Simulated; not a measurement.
# Spin valve Cu(100) / 2 Ni(100) / 7 Cu(100) / 2 Ni(100) / Cu(100) and its spacer series, part 2 of 3

Aim: conductance with parallel and antiparallel films against the spacer's thickness, first Cu(100) / 2 Ni(100) / 7 Cu(100) / 2 Ni(100) / Cu(100).

unnamed code; plane-wave DFT, PBE, PAW files, collinear spin; ballistic transport by layer matching (Landauer), zero bias; PAW set soft_1.

So far, junction conductance per cell (G₀): step 2 (parallel, 7-layer spacer) 0.624. Also lead conductance per cell (G₀): step 2 0.913.

### 3. Antiparallel, 7-layer spacer, alignment antiparallel

The second film's moments are reversed.

The input, input.yaml:

```yaml
crystal:
  lattice:
    - [2.5561627297, 0.0, 0.0]
    - [0.0, 2.5561627297, 0.0]
    - [0.0, 0.0, 39.2324172907]
  atoms:
    - { symbol: Cu, position: [0.0, 0.0, 0.0230355421] }
    - { symbol: Cu, position: [0.5, 0.5, 0.0691066263] }
    - { symbol: Cu, position: [0.0, 0.0, 0.1151777105] }
    - { symbol: Cu, position: [0.5, 0.5, 0.1612487947] }
    - { symbol: Cu, position: [0.0, 0.0, 0.2073198789] }
    - { symbol: Ni, position: [0.5, 0.5, 0.2516954815], spin: 1.0 }
    - { symbol: Ni, position: [0.0, 0.0, 0.2943756027], spin: 1.0 }
    - { symbol: Cu, position: [0.5, 0.5, 0.3387512053] }
    - { symbol: Cu, position: [0.0, 0.0, 0.3848222895] }
    - { symbol: Cu, position: [0.5, 0.5, 0.4308933737] }
    - { symbol: Cu, position: [0.0, 0.0, 0.4769644579] }
    - { symbol: Cu, position: [0.5, 0.5, 0.5230355421] }
    - { symbol: Cu, position: [0.0, 0.0, 0.5691066263] }
    - { symbol: Cu, position: [0.5, 0.5, 0.6151777105] }
    - { symbol: Ni, position: [0.0, 0.0, 0.6595533131], spin: -1.0 }
    - { symbol: Ni, position: [0.5, 0.5, 0.7022334343], spin: -1.0 }
    - { symbol: Cu, position: [0.0, 0.0, 0.746609037] }
    - { symbol: Cu, position: [0.5, 0.5, 0.7926801211] }
    - { symbol: Cu, position: [0.0, 0.0, 0.8387512053] }
    - { symbol: Cu, position: [0.5, 0.5, 0.8848222895] }
    - { symbol: Cu, position: [0.0, 0.0, 0.9308933737] }
    - { symbol: Cu, position: [0.5, 0.5, 0.9769644579] }
magnetization:
  spin_polarized: true
kpoints:
  mp_grid: { grid: [16, 16, 1] }
hamiltonian:
  xc: pbe
  pseudopotentials: { kind: paw, paw: { folder: soft_1 } }
scf:
  occupations: { method: fermi_dirac, width: 0.05 }
output:
  transmission:
    leads: [[0, 1]]
    kmesh: [24, 24]
    e_range: [-0.27, 0.27]
    de: 0.036
  write_potential: true
  write_density: true
  volumetric_format: npy
  elf: true
```

Started as:

```bash
$ dft run input.yaml --threads 8 --pin off --max-ram 15360MiB --backend cpu --events-out ev --progress --plain --runs-dir out
```

Numbers of over 12 decimals in the logs are rounded to 6 here.

Log:

```text
[...]
Crystal: 22 atoms, lattice volume = 256.343 Å³
Basis set: ecut = 420 eV, 5047 PW (Γ)
Bands: 251, of which v1, the nominal top of the filled ones, is band 207 counted from 1 (206 counted from 0)
Symmetry: 8 space group operations
[...]
k-points: 45 of 256
[...]
Starting moments: Σ|m| = 4 μB on 4 of 22 sites
Starting magnetic order: antiferromagnet; an inversion exchanges its spin sublattices: spin-degenerate at every k-point
[...]
SCF iter   1: F=—  HF=-142625.230382 eV  |F-HF|=—  |Δ(HF+E_count)|=         —  Δρ=1.62e-1 (↑1.62e-1 ↓1.62e-1)  dr2=3.69e2  dr2_m=6.65e0  M=-0.000 μB ∫|m|=0.497 μB  β_m=0.30  ethr=3.10e-3  ⟨swp⟩=4.3  Hψ=67758  notcnv=0  defer=579
[...]
SCF iter  29: F=-142612.091423 eV  HF=-142612.091423 eV  |F-HF|=2.35e-8  |Δ(HF+E_count)|=  1.46e-10  Δρ=8.64e-7 (↑8.64e-7 ↓7.28e-7)  dr2=2.35e-8  dr2_m=8.20e-11  M=-0.000 μB ∫|m|=1.915 μB  ethr=2.17e-11  ⟨swp⟩=7.6  Hψ=88854  notcnv=0
SCF 1 converged in 29 iterations: F = -142612.091423 eV  dr2 = 2.35e-8
[...]
transmission: 1059 of 10556 steps passed
transmission: 2115 of 10556 steps passed
[...]
transmission: 10556 of 10556 steps passed
SCF converged after 29 iterations
Magnetization: -0.0000 μB (207.0000 up, 207.0000 down)
Absolute magnetization: 1.9220 μB (∫|ρ↑−ρ↓|, with the PAW one-centre terms)
[...]
Per-site moments (μB) at R_I (Å): [(-6.787656622429266e-5, 1.054417), (-0.000202997, 1.054417), (-0.000321036, 1.054417), (-0.00358189, 1.054417), (0.000869124, 1.035197), (0.424157, 1.016354), (0.423076, 1.016354), (0.000658938, 1.035197), (-0.00351923, 1.054417), (-0.000198215, 1.054417), (2.555393154886598e-8, 1.054417), (0.000198252, 1.054417), (0.00351933, 1.054417), (-0.000659184, 1.035197), (-0.423093, 1.016354), (-0.424174, 1.016354), (-0.00086941, 1.035197), (0.00358196, 1.054417), (0.000321032, 1.054417), (0.00020299, 1.054417), (6.786479956473037e-5, 1.054417), (-4.525625653154772e-9, 1.054417)]
Free energy (F): -142612.091423 eV
[...]
Internal energy: -142611.972392 eV  (E = F + TS)
E sigma→0 (E₀):  -142612.031908 eV
Entropy (-TS):   -0.119031 eV (-5.411 meV/atom)
Fermi energy:    16.558854 eV
[...]
--- Band table (eV; the first three rows and the last of 90) ---
  k-point 0 ↑: bands = [... 203 lower, 15.4960, 15.4960, 15.6603, 15.6693, 15.9123, 16.0477, 16.0550, 16.0550, ... 40 higher]
  k-point 1 ↑: bands = [... 203 lower, 15.5389, 15.5983, 15.6354, 15.7590, 15.9709, 16.0004, 16.0106, 16.0726, ... 40 higher]
  k-point 2 ↑: bands = [... 203 lower, 15.5298, 15.5557, 15.7369, 15.8425, 15.8885, 15.9194, 16.0783, 16.1062, ... 40 higher]
  k-point 44 ↓: bands = [... 203 lower, 18.4387, 19.1182, 19.1182, 19.1399, 19.1399, 20.0756, 20.0756, 20.0945, ... 40 higher]
--- Transmission ---
  basis      : 61 plane waves across, 58 finite elements along
  points     : 91, standing for a mesh of 24 x 24
[...]
filled         : 2.3 meV under the level at which it is neutral
    channels       : 9.114583e-1 up, 9.114583e-1 down
[...]
slowest decay  : 0.0790 /Å at (0.4583, 0.3750)
  junction   : crystal 0 to crystal 0, -0.70 to 36.73 Å
    transmission   : 5.654038e-1 up, 5.654191e-1 down
[...]
resistance     : 6.1828e-4 Ω µm² beyond half of each lead's own
```

It took 14 min on 8 threads of Arm Neoverse N1, shared host; peak memory 5.5 GiB; 1.8 h of CPU time.

Numbers from this step:

- free energy: -142612.0914 eV
- energy at zero smearing: -142612.0319 eV
- absolute magnetization: 1.922 μB
- step of the lead's potential: 0.6 meV
- lead conductance per cell: 0.9135 G₀
- conductance of the junction: 6.49e14 S/m²
- junction conductance per cell: 0.5470 G₀
- estimated errors of the junction's conductance: 0.5, 0, 5.8, 0.6, 0.2 % (energy step, band edges, k-mesh, leads' steps, distance from neutral)
- area resistance that the stack adds (contact term taken off, spin by spin): 0.6183 fΩ m²

Per spin. The transmission, zone mean, T up = T down by energy, zero at the Fermi level:

```tsv
energy (eV)	transmission, zone mean, T up = T down
-0.270	0.484
-0.234	0.479
-0.198	0.481
-0.162	0.521
-0.126	0.555
-0.090	0.558
-0.054	0.531
-0.018	0.516
0.018	0.565
0.054	0.580
0.090	0.622
0.126	0.659
0.162	0.671
0.198	0.681
0.234	0.693
0.270	0.706
```

Transmission over k1 and k2. At -0.0180 eV from the Fermi level (the log's summary may quote the solved energy on the other side of it), spin up.

Ten even steps from '_' (0.000) to '@' (0.999):
```
__________@@________..##%%##..________@@________
____..@@==++..::..==**##**##**==..::..++==@@..__
____@@@@##**======**@@##==##@@**======**##@@@@__
____==##@@**________==@@@@@@==________**@@##==__
__@@++****@@@@@@##..::@@@@@@::..##@@@@@@****++@@
____..==__@@@@@@%%..--@@@@@@--..%%@@@@@@__==..__
____::==__@@@@@@@@..++@@@@@@++..@@@@@@@@__==::__
____..==__##%%@@@@@@++@@@@@@++@@@@@@%%##__==..__
____==**__......@@@@**@@@@@@**@@@@......__**==__
__..**@@==::--++++**@@..##..@@**++++--::==@@**..
__######@@@@@@@@@@@@..##**##..@@@@@@@@@@@@######
__%%**==@@@@@@@@@@@@##**@@**##@@@@@@@@@@@@==**%%
__######@@@@@@@@@@@@..##**##..@@@@@@@@@@@@######
__..**@@==::--++++**@@..##..@@**++++--::==@@**..
____==**__......@@@@**@@@@@@**@@@@......__**==__
____..==__##%%@@@@@@++@@@@@@++@@@@@@%%##__==..__
____::==__@@@@@@@@..++@@@@@@++..@@@@@@@@__==::__
____..==__@@@@@@%%..--@@@@@@--..%%@@@@@@__==..__
__@@++****@@@@@@##..::@@@@@@::..##@@@@@@****++@@
____==##@@**________==@@@@@@==________**@@##==__
____@@@@##**======**@@##==##@@**======**##@@@@__
____..@@==++..::..==**##**##**==..::..++==@@..__
__________@@________..##%%##..________@@________
________________________________________________
```
Columns: k1 (b1) from -0.5 to 0.458; rows upwards: k2 (b2) from -0.5 to 0.458.

Transmission over k1 and k2. At -0.0180 eV from the Fermi level (the log's summary may quote the solved energy on the other side of it), spin down.

Values, 12 rows by 16 columns, each cell a mean:
```
0.000 0.059 0.392 0.576 0.109 0.097 0.327 0.668 0.782 0.543 0.214 0.113 0.319 0.392 0.353 0.029
0.001 0.461 0.885 0.728 0.253 0.268 0.436 0.824 0.752 0.759 0.292 0.273 0.377 0.805 0.821 0.231
0.158 0.414 0.491 0.751 0.978 0.834 0.194 0.753 0.972 0.533 0.342 0.911 0.973 0.529 0.517 0.444
0.000 0.140 0.334 0.588 0.929 0.981 0.539 0.840 0.947 0.684 0.690 0.981 0.883 0.334 0.378 0.070
0.043 0.424 0.588 0.222 0.268 0.604 0.809 0.663 0.757 0.736 0.786 0.470 0.227 0.230 0.700 0.275
0.281 0.765 0.732 0.965 0.968 0.958 0.801 0.606 0.770 0.533 0.966 0.960 0.972 0.957 0.657 0.804
0.160 0.648 0.810 0.657 0.695 0.766 0.735 0.497 0.610 0.545 0.794 0.758 0.651 0.695 0.810 0.563
0.016 0.226 0.367 0.302 0.494 0.827 0.836 0.856 0.955 0.722 0.959 0.698 0.449 0.170 0.461 0.135
0.000 0.151 0.331 0.671 0.984 0.925 0.235 0.801 0.960 0.617 0.387 0.959 0.980 0.358 0.391 0.076
0.159 0.487 0.758 0.786 0.508 0.437 0.179 0.779 0.953 0.574 0.185 0.485 0.592 0.788 0.659 0.481
0.000 0.382 0.850 0.622 0.345 0.326 0.627 0.789 0.637 0.791 0.464 0.345 0.435 0.612 0.840 0.191
0.000 0.000 0.001 0.316 0.000 0.001 0.057 0.292 0.430 0.188 0.030 0.000 0.158 0.159 0.000 0.000
```
Columns: k1 (b1) from -0.5 to 0.458; rows upwards: k2 (b2) from -0.5 to 0.458.

Spin density in the ca plane at fractional y = 0.000, with atoms of Cu and Ni within 0.2 Å of it.

Ten even steps from '0' (-1.1 e/Å³) to '9' (0.0 e/Å³), each cell a mean:
```
99999999999999999999999833899999999999999999
99999999999999999999999988999999999999999999
99999999999999999999999999999999999999999999
99999999999999999999999999999999999999999999
99999999999999999999999999999999999999999999
99999999999999999999999999999999999999999999
99999999999999999999999966999999999999999999
99999999999999999999999800899999999999999999
```
Columns run along c (16.0 Å, from fractional 0.43 to 0.84 of the cell), rows up along a (2.6 Å). Atoms in or near the plane, at fractional coordinates: Cu at (0.48, 0.00), Cu at (0.57, 0.00), Ni at (0.66, 0.00), Cu at (0.75, 0.00), Cu at (0.84, 0.00).

ELF in the ca plane at fractional y = 0.000, with atoms of Cu and Ni within 0.2 Å of it. It is the smooth field of the valence electrons, not physical close to the nuclei.

Ten even steps from '0' (0.15) to '9' (0.96), each cell a mean:
```
30001100033000110003300011005840011000230001
00011110000001111000000111001210011100000011
00111111000011111100001111100000111110000011
01110011100111001110011111111011110111001111
00111011000011101100001111110001110110000111
00011110000001111000000111100100111100000011
10001100011000110001100011004630011000120001
50001100056000110005500011017961011000461001
```
Columns run along c (16.0 Å, from fractional 0.03 to 0.43 of the cell), rows up along a (2.6 Å). Atoms in or near the plane, at fractional coordinates: Cu at (0.12, 0.00), Cu at (0.21, 0.00), Ni at (0.29, 0.00), Cu at (0.38, 0.00).

Valence density in the ca plane at fractional y = 0.000, with atoms of Cu and Ni within 0.2 Å of it. It is the smooth field of the valence electrons, not physical close to the nuclei.

Ten steps, logarithmic in the rise over the least value, from '0' (0 e/Å³) to '9' (59 e/Å³), each cell a mean:
```
00037851000003785100001488410000278620000027
00014520000001452000000244200000135310000013
00001100000000110000000011000000011000000001
00000000000000000000000000000000000000000000
00000000000000000000000000000000000000000000
00012310000001231000000133100000023200000002
00036741000003674100001477300000267510000026
00048962000004896100001599510000389720000038
```
Columns run along c (16.0 Å, from fractional 0.43 to 0.84 of the cell), rows up along a (2.6 Å). Atoms in or near the plane, at fractional coordinates: Cu at (0.48, 0.00), Cu at (0.57, 0.00), Ni at (0.66, 0.00), Cu at (0.75, 0.00), Cu at (0.84, 0.00).

The conductance of the junction is 6.5e14 S/m², 12 % under the 7.4e14 S/m² of the last finished run.

### 4. Magnetoresistance, 7-layer spacer

This step: plane-wave DFT, PBE, PAW files, collinear spin; ballistic transport by layer matching (Landauer), zero bias; (parallel - antiparallel) / antiparallel conductance; PAW set soft_1.

This step gave:

```yaml
parallel: 7.39e14
antiparallel: 6.49e14
magnetoresistance: 14.00 %
```

Parallel films pass 0.739 and antiparallel ones 0.649×10¹⁵ S/m², a magnetoresistance of 14 %: one spin passes both films easily only when they are parallel.

### 5. Coupling energy, 7-layer spacer

This step: plane-wave DFT, PBE, PAW files, collinear spin; ballistic transport by layer matching (Landauer), zero bias; (E parallel - E antiparallel) / 2A, printed in mJ/m^2; PAW set soft_1.

Numbers from this step:

* E parallel less E antiparallel: 0.002086 eV
* coupling of the two films: 2.557 mJ/m²

The antiparallel state lies lower, by 2.1 meV per cell.

### 6. Parallel, 8-layer spacer, spacer layers 8

The spacer grows to 8 layers, parallel moments first.

This step: plane-wave DFT, PBE, PAW files, collinear spin; ballistic transport by layer matching (Landauer), zero bias; PAW set soft_1.

System of this step: Cu(100) / 2 Ni(100) / 8 Cu(100) / 2 Ni(100) / Cu(100). The cell holds 22 atoms: 18 Cu and 4 Ni. Cell: a = 2.556 Å, b = 2.556 Å, c = 39.232 Å, α = 90.0°, β = 90.0°, γ = 90.0°. It derives from Cu and Ni. Regions: lead, 10 atoms (10 Cu); films, 12 atoms (4 Ni and 8 Cu). The structure is stacked along c, and the current runs across the ab planes.

input.yaml: that of step 3 with these lines changed.

```diff
@@ -20,5 +20,5 @@
     - { symbol: Cu, position: [0.5, 0.5, 0.6151777105] }
-    - { symbol: Ni, position: [0.0, 0.0, 0.6595533131], spin: -1.0 }
-    - { symbol: Ni, position: [0.5, 0.5, 0.7022334343], spin: -1.0 }
-    - { symbol: Cu, position: [0.0, 0.0, 0.746609037] }
+    - { symbol: Cu, position: [0.0, 0.0, 0.6612487947] }
+    - { symbol: Ni, position: [0.5, 0.5, 0.7056243973], spin: 1.0 }
+    - { symbol: Ni, position: [0.0, 0.0, 0.7483045185], spin: 1.0 }
     - { symbol: Cu, position: [0.5, 0.5, 0.7926801211] }
@@ -46,2 +46 @@
   volumetric_format: npy
-  elf: true
```

Log:

```text
[...]
Crystal: 22 atoms, lattice volume = 256.343 Å³
Basis set: ecut = 420 eV, 5047 PW (Γ)
Bands: 251, of which v1, the nominal top of the filled ones, is band 207 counted from 1 (206 counted from 0)
Symmetry: 16 space group operations
[...]
k-points: 45 of 256
[...]
Starting moments: Σ|m| = 4 μB on 4 of 22 sites
[...]
points     : 91, standing for a mesh of 24 x 24
[...]
filled         : 2.4 meV under the level at which it is neutral
    channels       : 9.114583e-1 up, 9.114583e-1 down
[...]
slowest decay  : 0.0784 /Å at (0.4583, 0.3750)
  junction   : crystal 0 to crystal 0, 0.70 to 38.12 Å
    transmission   : 7.625076e-1 up, 5.004045e-1 down
[...]
resistance     : 3.0345e-4 Ω µm² beyond half of each lead's own
[key lines of the parts left out:]
SCF converged after 24 iterations
Magnetization: 1.6361 μB (207.8181 up, 206.1819 down)
Free energy (F): -142612.091140 eV
Fermi energy:    16.556866 eV
```

The job ended after 7.7 min (8 threads; peak memory 5.4 GiB).

Numbers from this step:

- free energy: -142612.0911 eV
- energy at zero smearing: -142612.0313 eV
- magnetization: 1.636 μB
- absolute magnetization: 1.975 μB
- step of the lead's potential: 3.1 meV
- conductance of the junction: 7.40e14 S/m²
- junction conductance per cell: 0.6241 G₀
- estimated errors of the junction's conductance: 0.3, 0, 4.2, 2.1, 0.2 % (energy step, band edges, k-mesh, leads' steps, distance from neutral)
- area resistance that the stack adds (contact term taken off, spin by spin): 0.3034 fΩ m²

Per spin. The transmission, zone mean by energy, zero at the Fermi level:

```tsv
energy (eV)	T up	T down
-0.270	0.689	0.418
-0.234	0.706	0.415
-0.198	0.724	0.436
-0.162	0.694	0.466
-0.126	0.705	0.495
-0.090	0.724	0.516
-0.054	0.744	0.471
-0.018	0.755	0.454
0.018	0.763	0.500
0.054	0.778	0.533
0.090	0.787	0.589
0.126	0.781	0.652
0.162	0.785	0.632
0.198	0.780	0.661
0.234	0.783	0.682
0.270	0.805	0.683
```

The conductance of the junction is 7.4e14 S/m², 14 % over the 6.5e14 S/m² of the last finished run.

### 7. Antiparallel, 8-layer spacer, spacer layers 8, alignment antiparallel

The second film's moments are reversed.

input.yaml: that of step 6 with these lines changed.

```diff
@@ -21,4 +21,4 @@
     - { symbol: Cu, position: [0.0, 0.0, 0.6612487947] }
-    - { symbol: Ni, position: [0.5, 0.5, 0.7056243973], spin: 1.0 }
-    - { symbol: Ni, position: [0.0, 0.0, 0.7483045185], spin: 1.0 }
+    - { symbol: Ni, position: [0.5, 0.5, 0.7056243973], spin: -1.0 }
+    - { symbol: Ni, position: [0.0, 0.0, 0.7483045185], spin: -1.0 }
     - { symbol: Cu, position: [0.5, 0.5, 0.7926801211] }
```

Log:

```text
[...]
Crystal: 22 atoms, lattice volume = 256.343 Å³
Basis set: ecut = 420 eV, 5047 PW (Γ)
Bands: 251, of which v1, the nominal top of the filled ones, is band 207 counted from 1 (206 counted from 0)
Symmetry: 8 space group operations
[...]
k-points: 45 of 256
[...]
Starting moments: Σ|m| = 4 μB on 4 of 22 sites
[...]
points     : 91, standing for a mesh of 24 x 24
[...]
filled         : 4.6 meV over the level at which it is neutral
    channels       : 9.114583e-1 up, 9.114583e-1 down
[...]
slowest decay  : 0.0748 /Å at (0.4583, 0.3750)
  junction   : crystal 0 to crystal 0, 0.70 to 38.12 Å
    transmission   : 5.639450e-1 up, 5.639435e-1 down
[...]
resistance     : 6.2550e-4 Ω µm² beyond half of each lead's own
[key lines of the parts left out:]
SCF converged after 28 iterations
Magnetization: -0.0000 μB (207.0000 up, 207.0000 down)
Free energy (F): -142612.090283 eV
Fermi energy:    16.561092 eV
```

Run time: 15 min. Hardware: 8 threads; peak memory 5.5 GiB; 1.9 h of CPU time.

Numbers from this step:

```
free energy                                                                : -142612.0903 eV
energy at zero smearing                                                    : -142612.0298 eV
absolute magnetization                                                     : 1.909 μB
estimated errors of the lead's conductance                                 : 0, 4.5, 0.1 % (band edges, k-mesh, distance from neutral)
lead conductance per cell                                                  : 0.9142 G₀
conductance of the junction                                                : 6.46e14 S/m²
junction conductance per cell                                              : 0.5448 G₀
estimated errors of the junction's conductance                             : 0.5, 0, 5.4, 3, 0.4 % (energy step, band edges, k-mesh, leads' steps, distance from neutral)
area resistance that the stack adds (contact term taken off, spin by spin) : 0.6255 fΩ m²
```

Per spin. Table of transmission, zone mean, T up = T down by energy, zero at the Fermi level:

```tsv
energy (eV)	transmission, zone mean, T up = T down
-0.270	0.479
-0.234	0.474
-0.198	0.472
-0.162	0.523
-0.126	0.545
-0.090	0.578
-0.054	0.529
-0.018	0.513
0.018	0.564
0.054	0.580
0.090	0.621
0.126	0.661
0.162	0.674
0.198	0.691
0.234	0.690
0.270	0.696
```

The conductance of the junction is 6.5e14 S/m², 13 % under the 7.4e14 S/m² of the last finished run.

### 8. Magnetoresistance, 8-layer spacer

This step: plane-wave DFT, PBE, PAW files, collinear spin; ballistic transport by layer matching (Landauer), zero bias; (parallel - antiparallel) / antiparallel conductance; PAW set soft_1.

Numbers from this step:

* parallel: 7.40e14
* antiparallel: 6.46e14
* magnetoresistance: 14.56 %

Parallel films pass 0.740 and antiparallel ones 0.646×10¹⁵ S/m², a magnetoresistance of 15 %: one spin passes both films easily only when they are parallel.

### 9. Coupling energy, 8-layer spacer

This step: plane-wave DFT, PBE, PAW files, collinear spin; ballistic transport by layer matching (Landauer), zero bias; (E parallel - E antiparallel) / 2A, printed in mJ/m^2; PAW set soft_1.

This step gave:

| Quantity | Value |
| --- | --- |
| E parallel less E antiparallel | -0.001431 eV |
| coupling of the two films | -1.754 mJ/m² |

The parallel state lies lower, by 1.4 meV per cell.

(Continued in part 3 of 3.)

[Logs are printed without paths, hosts, clocks, repeated set-up lines and the standing remarks that a program may print on its own settings, such as how far it seeks lower states.]

[Hosts, paths, dates, database ids (printed as entryN), source tags and the programs' standing remarks are cut or masked in the printed files.]
